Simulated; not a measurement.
# How well the gap of MgCdTe2 (zincblende [001] superlattice) (P-4m2) can be computed

Wanted: the gap of MgCdTe2 (zincblende [001] superlattice) (P-4m2) by functionals, hybrids and G0W0, carried to the basis limit, with what remains uncertain.

Method: density functionals, hybrids, G0W0, plane waves, PAW.

The structure was built from a prototype and need not be the compound's stable phase.

**1. Set-up**

Symmetry: P-4m2, No. 115, tetragonal system. Conventional cell: a = 4.576 Å, b = 4.576 Å, c = 6.446 Å, α = 90.00°, β = 90.00°, γ = 90.00°. Cd has 4 Te at 2.81 Å nearest. Nearest to Te lie 2 Mg at 2.79 Å and 2 Cd at 2.81 Å. Nearest to Mg lie 4 Te at 2.79 Å. It derives from CdTe. Farther neighbours and most contacts between anions are not listed.

The structure was relaxed with PBEsol. The runs that relaxed it are not among those shown. Spin-orbit coupling is left out unless a step names it.

**2. PBEsol bands**

Levels along a band path, at the cheap level, show where the edges lie and whether the meshes to come will hold them.

This step: DFT, PBEsol, plane waves, PAW; PAW set soft_1.

The input, input.yaml:

```yaml
crystal:
  lattice:
    - [4.5763723604, 0.0, 0.0]
    - [0.0, 4.5763129281, 0.0]
    - [0.0, 0.0, 6.4455745465]
  atoms:
    - { symbol: Cd, position: [0.0, 0.0, 0.1247966976] }
    - { symbol: Te, position: [0.5, 0.0, 0.378355293] }
    - { symbol: Mg, position: [0.5, 0.5, 0.6248127342] }
    - { symbol: Te, position: [0.0, 0.5, 0.8712558523] }
kpoints:
  mp_grid: { grid: [6, 6, 4] }
  band_path:
    path:
      - [[0.0, 0.0, 0.0], [0.5, 0.0, 0.0], [0.5, 0.5, 0.0], [0.0, 0.5, 0.0], [0.0, 0.0, 0.0], [0.0, 0.0, 0.5], [0.5, 0.0, 0.5], [0.5, 0.5, 0.5], [0.0, 0.5, 0.5], [0.0, 0.0, 0.5]]
      - [[0.5, 0.0, 0.0], [0.5, 0.0, 0.5]]
      - [[0.0, 0.5, 0.0], [0.0, 0.5, 0.5]]
      - [[0.5, 0.5, 0.0], [0.5, 0.5, 0.5]]
    npoints: 10
hamiltonian:
  xc: pbesol
  pseudopotentials: { kind: paw, paw: { folder: soft_1 }, xc_functional: pbe }
scf:
  occupations: { method: fermi_dirac, width: 0.02 }
  n_extra_bands: 5
output:
  eigenvalues: true
  write_density: true
  write_potential: true
  elf: true
  volumetric_format: npy
```

On the command line:

```console
$ dft run input.yaml --threads 4 --pin off --max-ram 17510MiB --backend cpu --events-out ev --progress --plain --runs-dir out
```

Numbers of over 12 decimals in the logs are rounded to 6 here.

Log:

```text
Warning: 4 symmetry operations that the atoms keep within the bar at which the run's group was sought (crystal.symmetry.tolerance 1.0e-5, or twice it) were not taken beside the 4 unitary ones that the detection took (of a slab, those that keep its plane). If the more symmetric cell is meant, write the vectors of crystal.lattice to more decimals, or, with the positions in fractional coordinates, give it by lengths and [...]
scf.n_extra_bands = 5 over 31 filled bands (N_el = 62.0): the run solves 36 bands
Engine: dft, aarch64-unknown-linux-gnu
Pseudopotentials: kind: paw
Pseudopotential: Cd, paw, valence charge 20, recommended cutoff 420 eV (normal), soft_1/Cd.paw
Pseudopotential: Te, paw, valence charge 16, recommended cutoff 420 eV (normal), soft_1/Te.paw
Pseudopotential: Mg, paw, valence charge 10, recommended cutoff 420 eV (normal), soft_1/Mg.paw
Functional definition: PBEsol
  exchange = pbesol_x
  correlation = pbesol_c
Crystal: 4 atoms, lattice volume = 134.989 Å³
Basis set: ecut = 420 eV, 2661 PW (Γ)
Bands: 36, of which v1, the nominal top of the filled ones, is band 31 counted from 1 (30 counted from 0)
Symmetry: 4 space group operations
Space group: Pmm2 (ITA 25), of the structure as read, at distance tolerance 5.1e-5 Å
k-points: 48 of 144 (time reversal used)
Non-local potential: Cd, projectors of the file, l = 0: 3, l = 1: 2, l = 2: 2, l = 3: 1
Non-local potential: Te, projectors of the file, l = 0: 2, l = 1: 2, l = 2: 2, l = 3: 1
Non-local potential: Mg, projectors of the file, l = 0: 3, l = 1: 2, l = 2: 1
PAW form: soft (Blöchl's): semilocal exchange-correlation on the pseudo side does not see the compensation charge
PAW frozen core: Cd, regenerated for the run's functional, and the local potential with it (the file was generated under x = pbe(κ = 0.804, μ = 0.219515), c = pbe(β = 0.066725))
PAW frozen core: Te, regenerated for the run's functional, and the local potential with it (the file was generated under x = pbe(κ = 0.804, μ = 0.219515), c = pbe(β = 0.066725))
PAW frozen core: Mg, regenerated for the run's functional, and the local potential with it (the file was generated under x = pbe(κ = 0.804, μ = 0.219515), c = pbe(β = 0.066725))
PAW one-centre angular grid: Cd, 590 points (default); XC on 64 Gauss nodes
PAW one-centre angular grid: Te, 590 points (default); XC on 64 Gauss nodes
PAW one-centre angular grid: Mg, 110 points (default); XC on 64 Gauss nodes
Initial density: superposition of atomic densities (chi_scale 0.1, normalization cell, long waves kept (reshape's long-wave potential 0.01 eV rms))
Initial wavefunctions: pseudopotential atomic-orbital guess
Functional: x = pbesol(κ = 0.804, μ = 0.123457), c = pbesol(β = 0.046)
SCF iter   1: F=—  HF=-23901.904712 eV  |F-HF|=—  |Δ(HF+E_count)|=         —  Δρ=2.38e-2  dr2=6.66e-1  ethr=3.10e-3  ⟨swp⟩=9.0  Hψ=7633  notcnv=0
preconditioner: auto → Resta (q_TF=auto, 2.396 Å⁻¹)  ε∞=3.8  [insulator: Δε(μ)=1.367 eV  Ē_g=9.748 eV  σ=0.020 eV  W_gap=1.00  n_scr=36 (ndim 8)  ℏωp=16.3 eV  f_vac=0.100  D(μ)=0.00/eV (n_scr^D=0)  ε∞_Penn≈3.8]
SCF iter   2: F=—  HF=-23901.786803 eV  |F-HF|=—  |Δ(HF+E_count)|=   1.18e-1  Δρ=1.20e-2  dr2=1.79e-1  ethr=1.07e-3  ⟨swp⟩=3.8  Hψ=3609  notcnv=0  defer=48
SCF iter   3: F=—  HF=-23901.785307 eV  |F-HF|=—  |Δ(HF+E_count)|=   1.50e-3  Δρ=3.47e-3  dr2=1.76e-2  ethr=2.88e-4  ⟨swp⟩=3.0  Hψ=2283  notcnv=0  defer=48
SCF iter   4: F=—  HF=-23901.785645 eV  |F-HF|=—  |Δ(HF+E_count)|=   3.38e-4  Δρ=1.07e-3  dr2=1.79e-3  ethr=2.84e-5  ⟨swp⟩=2.0  Hψ=3535  notcnv=0  defer=48
SCF iter   5: F=—  HF=-23901.786021 eV  |F-HF|=—  |Δ(HF+E_count)|=   3.77e-4  Δρ=3.53e-4  dr2=2.93e-4  ethr=2.89e-6  ⟨swp⟩=2.0  Hψ=3390  notcnv=0  defer=48
SCF iter   6: F=—  HF=-23901.786324 eV  |F-HF|=—  |Δ(HF+E_count)|=   3.02e-4  Δρ=8.71e-5  dr2=1.71e-5  ethr=4.73e-7  ⟨swp⟩=2.0  Hψ=2365  notcnv=0  defer=48
SCF iter   7: F=—  HF=-23901.786360 eV  |F-HF|=—  |Δ(HF+E_count)|=   3.61e-5  Δρ=2.14e-5  dr2=8.97e-7  ethr=2.76e-8  ⟨swp⟩=2.1  Hψ=2343  notcnv=0  defer=48
SCF iter   8: F=-23901.786361 eV  HF=-23901.786361 eV  |F-HF|=7.94e-8  |Δ(HF+E_count)|=   1.70e-6  Δρ=6.96e-6  dr2=7.95e-8  ethr=1.61e-10  ⟨swp⟩=11.0  Hψ=6786  notcnv=0
SCF 1 converged in 8 iterations: F = -23901.786361 eV  dr2 = 7.95e-8
[...]
NSCF: frozen V_eff on 124 k-points
SCF converged after 8 iterations
Free energy (F): -23901.786361 eV
Harris-Foulkes:  -23901.786361 eV  (|F-HF|=7.94e-8)
Internal energy: -23901.786361 eV  (E = F + TS)
E sigma→0 (E₀):  -23901.786361 eV
Fermi energy:    6.515306 eV
--- Per-component energies (eV) ---
  E_band       = -1472.540251
  E_kinetic    = 856.239614
  E_local      = -9792.702812  (includes V_loc(G=0)·N_el)
  E_nonlocal   = 457.956832
  E_hartree    = 4419.525598
  E_xc         = -423.609778
  E_vxc        = -432.180947  (∫ρ·V_xc dr)
  E_paw        = -13511.852575  (= ΣΔE_a)
  E_vpaw       = -1400.919038  (= ΣTr[D̂ρ^β])
  E_aug_tail   = 0.000314  (compensation charges beyond the density's cutoff)
  E_ewald      = -5908.494000
  E_core_change = 1.150446  (= ΣΔE_core)
  E_smearing   = -0.000000  (= −TS)
  E_closure    = -0.000000  (closes the sum)
  Σ components = -23901.786361   (vs F -23901.786361, Δ=0.00e0)
--- Band table (eV; the first three rows and the last of 48) ---
  k-point 0: bands = [... 27 lower, 4.2305, 5.7531, 5.7950, 5.7950, 7.2184, 8.4595, 8.9023, 10.7982, ... 1 higher]
  k-point 1: bands = [... 27 lower, 4.3945, 4.8117, 5.5073, 5.5073, 8.1781, 8.7960, 9.1405, 10.1895, ... 1 higher]
  k-point 2: bands = [... 27 lower, 4.7108, 4.7111, 5.0790, 5.0791, 8.9567, 9.3081, 9.4505, 9.5880, ... 1 higher]
  k-point 47: bands = [... 27 lower, 3.5244, 3.7987, 3.9433, 3.9434, 10.3389, 10.3391, 10.3591, 11.1450, ... 1 higher]
```

Wall time 14 s (4 threads of Arm Neoverse V1, shared host); peak memory 0.65 GiB.

This step gave:

| Quantity | Value |
| --- | --- |
| filled bands | 31 |
| gap | 1.423 eV |
| valence top at | Γ |
| conduction bottom at | Γ |
| least direct gap | 1.423 eV |

The gap is direct, at Γ.

Electronic bands along the path, in eV, zero at the top of the highest nominally filled band:

```
    point  band 28  band 29  band 30  band 31  band 32  band 33  band 34  band 35
        Γ    -1.56    -0.04     0.00     0.00     1.42     2.66     3.11     5.00
  halfway    -1.69    -1.29    -0.65    -0.14     2.72     3.30     4.58     5.03
        X    -1.93    -1.81    -0.74    -0.56     3.42     3.93     5.38     5.39
  halfway    -1.74    -1.66    -1.37    -1.35     3.30     3.53     3.62     4.42
        S    -1.54    -1.53    -1.53    -1.53     2.48     2.61     2.61     3.60
  halfway    -1.74    -1.66    -1.37    -1.35     3.30     3.53     3.62     4.42
        Y    -1.93    -1.81    -0.74    -0.56     3.42     3.93     5.38     5.39
  halfway    -1.69    -1.29    -0.65    -0.14     2.72     3.30     4.58     5.03
        Γ    -1.56    -0.04     0.00     0.00     1.42     2.66     3.11     5.00
  halfway    -1.40    -0.98    -0.29    -0.29     2.38     3.00     3.35     4.39
        Z    -1.08    -1.08    -0.72    -0.72     3.16     3.51     3.66     3.79
  halfway    -0.92    -0.91    -0.78    -0.61     2.76     3.50     4.77     5.05
        U    -0.73    -0.68    -0.51    -0.50     1.99     2.92     5.10     5.17
  halfway    -1.86    -1.74    -1.05    -1.00     3.43     4.14     4.53     4.72
        R    -2.27    -2.00    -1.85    -1.85     4.54     4.54     4.56     5.35
  halfway    -1.86    -1.74    -1.05    -1.00     3.43     4.14     4.52     4.72
        T    -0.73    -0.68    -0.51    -0.50     1.99     2.92     5.10     5.17
  halfway    -0.92    -0.91    -0.78    -0.61     2.76     3.50     4.77     5.05
        Z    -1.08    -1.08    -0.72    -0.72     3.16     3.51     3.66     3.79
jump to X    -1.93    -1.81    -0.74    -0.56     3.42     3.93     5.38     5.39
  halfway    -1.23    -1.18    -0.73    -0.53     2.73     3.49     4.90     5.18
        U    -0.73    -0.68    -0.51    -0.50     1.99     2.92     5.10     5.17
jump to Y    -1.93    -1.81    -0.74    -0.56     3.42     3.93     5.38     5.39
  halfway    -1.23    -1.18    -0.73    -0.53     2.73     3.49     4.90     5.18
        T    -0.73    -0.68    -0.51    -0.50     1.99     2.92     5.10     5.17
jump to S    -1.54    -1.53    -1.53    -1.53     2.48     2.61     2.61     3.60
```

Valence density in the ca plane at fractional y = 0.000, with atoms of Cd and Te within 0.2 Å of it. It is the smooth field of the valence electrons, not physical close to the nuclei.

Ten steps, logarithmic in the rise over the least value, from '_' (0 e/Å³) to '@' (23 e/Å³), each cell a mean:
```
++%%@@%%++::______________________..
--++**++--....____________________..
..::::::::..::....__________________
____....::::----::....______________
______..::==####++::..______________
______..--**%%@@##--..______________
______..--++%%%%**--..______________
______..::--++++==::..______________
__........::::::::..________________
::--==--::......____________________
==##%%##==..______________________..
++%%@@@@**::______________________::
```
Columns run along c (6.4 Å), rows up along a (4.6 Å). Atoms in or near the plane, at fractional coordinates: Cd at (0.12, 0.00), Te at (0.38, 0.50).

ELF in the ca plane at fractional y = 0.000, with atoms of Cd and Te within 0.2 Å of it. It is the smooth field of the valence electrons, not physical close to the nuclei.

Values, 7 rows by 16 columns, each cell a mean:
```
0.33 0.54 0.62 0.40 0.23 0.23 0.27 0.22 0.13 0.05 0.02 0.02 0.03 0.07 0.14 0.19
0.19 0.23 0.24 0.29 0.45 0.57 0.58 0.57 0.53 0.36 0.14 0.03 0.02 0.04 0.08 0.14
0.09 0.21 0.45 0.61 0.48 0.27 0.21 0.34 0.55 0.64 0.44 0.14 0.03 0.01 0.02 0.04
0.06 0.25 0.57 0.60 0.34 0.07 0.04 0.16 0.47 0.67 0.56 0.22 0.04 0.01 0.01 0.02
0.12 0.19 0.35 0.55 0.56 0.40 0.35 0.44 0.58 0.59 0.35 0.10 0.02 0.02 0.03 0.07
0.23 0.29 0.29 0.25 0.33 0.50 0.55 0.52 0.42 0.24 0.08 0.02 0.02 0.05 0.10 0.16
0.36 0.67 0.79 0.48 0.26 0.18 0.18 0.12 0.06 0.02 0.01 0.02 0.03 0.08 0.14 0.20
```
Columns run along c (6.4 Å), rows up along a (4.6 Å). Atoms in or near the plane, at fractional coordinates: Cd at (0.12, 0.00), Te at (0.38, 0.50).

**3. PBEsol+SOC**

Spin-orbit coupling can split or shift the edges; a non-collinear run measures by how much.

This step: DFT, PBEsol with spin-orbit coupling, plane waves, PAW; PAW set soft_1.

The input, input.yaml:

```yaml
crystal:
  lattice:
    - [4.5763723604, 0.0, 0.0]
    - [0.0, 4.5763129281, 0.0]
    - [0.0, 0.0, 6.4455745465]
  atoms:
    - { symbol: Cd, position: [0.0, 0.0, 0.1247966976] }
    - { symbol: Te, position: [0.5, 0.0, 0.378355293] }
    - { symbol: Mg, position: [0.5, 0.5, 0.6248127342] }
    - { symbol: Te, position: [0.0, 0.5, 0.8712558523] }
kpoints:
  mp_grid: { grid: [6, 6, 4] }
  band_path:
    path:
      - [0.0, 0.0, 0.0]
      - [0.5, 0.0, 0.0]
      - [0.5, 0.5, 0.0]
      - [0.0, 0.5, 0.0]
      - [0.0, 0.0, 0.5]
      - [0.5, 0.0, 0.5]
      - [0.5, 0.5, 0.5]
      - [0.0, 0.5, 0.5]
    npoints: 1
hamiltonian:
  xc: pbesol
  pseudopotentials: { kind: paw_fr, paw: { folder: soft_1 }, xc_functional: pbe }
scf:
  occupations: { method: fixed }
  n_extra_bands: 10
magnetization:
  noncollinear: true
  spin_orbit: true
output:
  eigenvalues: true
```

Log:

```text
[...]
non-collinear run that drives no moment, with spin-orbit: no starting moment large enough to seed its density (crystal.atoms[].spin), no starting occupations that ask for one, no magnetisation constraint and no magnetic field, so the semilocal B_xc is pinned to zero
Crystal: 4 atoms, lattice volume = 134.989 Å³
Basis set: ecut = 420 eV, 2661 PW (Γ)
[...]
k-point 0: bands = [... 58 lower, 6.0386, 6.0386, 6.0664, 6.0664, 7.2247, 7.2247, 8.4576, 8.4576, ... 6 higher]
  k-point 1: bands = [... 58 lower, 5.3889, 5.3889, 5.7496, 5.7496, 8.1896, 8.1896, 8.7961, 8.7961, ... 6 higher]
  k-point 2: bands = [... 58 lower, 5.0479, 5.0479, 5.2655, 5.2655, 8.9595, 8.9595, 9.3039, 9.3039, ... 6 higher]
  k-point 47: bands = [... 58 lower, 3.9743, 3.9743, 4.0434, 4.0434, 10.1813, 10.1813, 10.3300, 10.3300, ... 6 higher]
[key lines of the parts left out:]
SCF converged after 9 iterations
Magnetization: |M| = 0.0000 μB,  M = (+0.0000, +0.0000, +0.0000) μB
Free energy (F): -23909.758801 eV
Fermi energy:    6.066387 eV
```

The job ended after 43 s (4 threads; peak memory 1.3 GiB; 2.8 min of CPU time).

Numbers from this step:

```yaml
gap: 1.158 eV
valence_top_at: Γ
conduction_bottom_at: Γ
least_direct_gap: 1.158 eV
```

The gap stands −0.27 eV against PBEsol.

**4. HSE06**

HSE06 mixes in a quarter of exact exchange at short range. Exchange couples all pairs of k points, which makes a full band path dear, so levels are read on the mesh and at chosen points.

This step: DFT, HSE06, plane waves, PAW; PAW set soft_1.

input.yaml, as its differences from that of step 3:

```diff
@@ -11,3 +11,3 @@
 kpoints:
-  mp_grid: { grid: [6, 6, 4] }
+  mp_grid: { grid: [4, 4, 2] }
   band_path:
@@ -24,11 +24,12 @@
 hamiltonian:
-  xc: pbesol
-  pseudopotentials: { kind: paw_fr, paw: { folder: soft_1 }, xc_functional: pbe }
+  xc: hse06
+  pseudopotentials: { kind: paw, paw: { folder: soft_1 } }
 scf:
   occupations: { method: fixed }
-  n_extra_bands: 10
-magnetization:
-  noncollinear: true
-  spin_orbit: true
+  n_extra_bands: 5
 output:
   eigenvalues: true
+  write_density: true
+  write_potential: true
+  elf: true
+  volumetric_format: npy
```

Log:

```text
[...]
davidson cushion auto → on  (no smearing: the cushion is to keep the highest requested band from converging to the state above it; pin scf.eigensolver.cushion to override)
Crystal: 4 atoms, lattice volume = 134.989 Å³
Basis set: ecut = 420 eV, 2661 PW (Γ)
Bands: 36, of which v1, the nominal top of the filled ones, is band 31 counted from 1 (30 counted from 0)
Symmetry: 4 space group operations
[...]
k-points: 18 of 32
[...]
Fermi energy:    5.407192 eV
[...]
--- Band table (eV; the first three rows and the last of 18) ---
  k-point 0: bands = [... 27 lower, 3.7248, 5.3746, 5.4072, 5.4072, 7.8055, 8.8731, 9.3624, 11.3311, ... 1 higher]
  k-point 1: bands = [... 27 lower, 4.2403, 4.2407, 4.6538, 4.6540, 9.5107, 9.7970, 9.9626, 10.1052, ... 1 higher]
  k-point 2: bands = [... 27 lower, 3.6780, 4.0199, 4.7365, 5.2616, 9.0653, 9.5697, 10.9163, 11.3660, ... 1 higher]
  k-point 17: bands = [... 27 lower, 3.0173, 3.2386, 3.4603, 3.4605, 10.8084, 10.8086, 11.0333, 11.7384, ... 1 higher]
[key lines of the parts left out:]
Free energy (F): -24154.334557 eV
```

Wall time 51 s (4 threads); peak memory 2.4 GiB; 3.1 min of CPU time.

Numbers from this step:

```yaml
gap: 2.398 eV
valence_top_at: Γ
conduction_bottom_at: Γ
least_direct_gap: 2.398 eV
```

The gap stands +0.97 eV against PBEsol.

**5. G0W0, 4×4×2 mesh, 66 empty bands, screening to 36 eV, PAW set soft_1 files**

G0W0 replaces the xc potential by the self-energy, built once from these orbitals. Only a window of levels is corrected, while the sums run over the empty bands that the input names. This step takes PAW set soft_1 files.

This step: G0W0 on PBEsol, plane waves, PAW; PAW set soft_1.

The input, input.yaml:

```yaml
crystal:
  lattice:
    - [4.5763723604, 0.0, 0.0]
    - [0.0, 4.5763129281, 0.0]
    - [0.0, 0.0, 6.4455745465]
  atoms:
    - { symbol: Cd, position: [0.0, 0.0, 0.1247966976] }
    - { symbol: Te, position: [0.5, 0.0, 0.378355293] }
    - { symbol: Mg, position: [0.5, 0.5, 0.6248127342] }
    - { symbol: Te, position: [0.0, 0.5, 0.8712558523] }
kpoints:
  mp_grid: { grid: [4, 4, 2] }
hamiltonian:
  xc: pbesol
  pseudopotentials: { kind: paw, paw: { folder: soft_1 }, xc_functional: pbe }
scf:
  occupations: { method: fixed }
gw:
  n_empty_bands: 66
  ecut_chi: 36
  qp_bands: [v2, c2]
  qp_kpoints: band_edges
  screening: { model: contour_deformation }
```

Log:

```text
[...]
Crystal: 4 atoms, lattice volume = 134.989 Å³
Basis set: ecut = 420 eV, 2661 PW (Γ)
Bands: 38, of which v1, the nominal top of the filled ones, is band 31 counted from 1 (30 counted from 0)
Symmetry: 4 space group operations
[...]
k-points: 18 of 32
[...]
1    33      9.3112    -6.0185    -3.3496    -9.9334  0.7766     9.8868     9.8765  root
[...]
16    30      4.2666   -15.3579     2.3626   -12.7748  0.7381     4.0446     4.0462  root
    16    31      4.2734   -15.5444     2.2928   -13.0811  0.7404     4.1020     4.1029  root
    16    32      8.2816    -7.2148    -3.1955   -11.1322  0.7749     9.0205     9.0035  root
    16    33      8.4066    -4.9547    -3.2521    -8.5667  0.7809     8.7702     8.7666  root
[key lines of the parts left out:]
SCF converged after 8 iterations
Free energy (F): -23901.752026 eV
Fermi energy:    5.802980 eV
```

Run time: 27 s. Hardware: 4 threads; peak memory 0.61 GiB; 99 s of CPU time.

This step gave:

| Item | Value |
| --- | --- |
| bands summed | 97 |
| RPA ε∞ on this mesh (eigenvalues) | 8.231, 9.400, 9.400 |
| plane waves in the screening matrix | 67 |
| G0W0 gap on the mesh | 2.283 eV |
| k of the valence top | 0, 0, 0 |
| k of the conduction bottom | 0, 0, 0 |
| starting gap on the mesh | 1.419 eV |
| least direct G0W0 gap on the computed points | 2.283 eV |

The gap on the mesh goes from 1.42 eV to 2.28 eV, a correction of +0.86 eV. Between the two edge states, bare exchange in place of the xc potential would open the gap by 5.99 eV, and correlation takes back 5.13 eV.

(Continued in part 2 of 2.)

[Paths, hosts, dates, memory and timing lines, banners, echoed tables and standing remarks are left out of the program output.]

[Logs are printed without paths, hosts, clocks, repeated set-up lines and the standing remarks that a program may print on its own settings, such as how far it seeks lower states.]

[Runs of the session that timed out or met a known fault of the program may be left out.]

[Cells called generated may have been cut or substituted from an entry of the Crystallography Open Database or the Materials Project.]

[Hosts, paths, dates, database ids (printed as entryN), source tags and the programs' standing remarks are cut or masked in the printed files.]
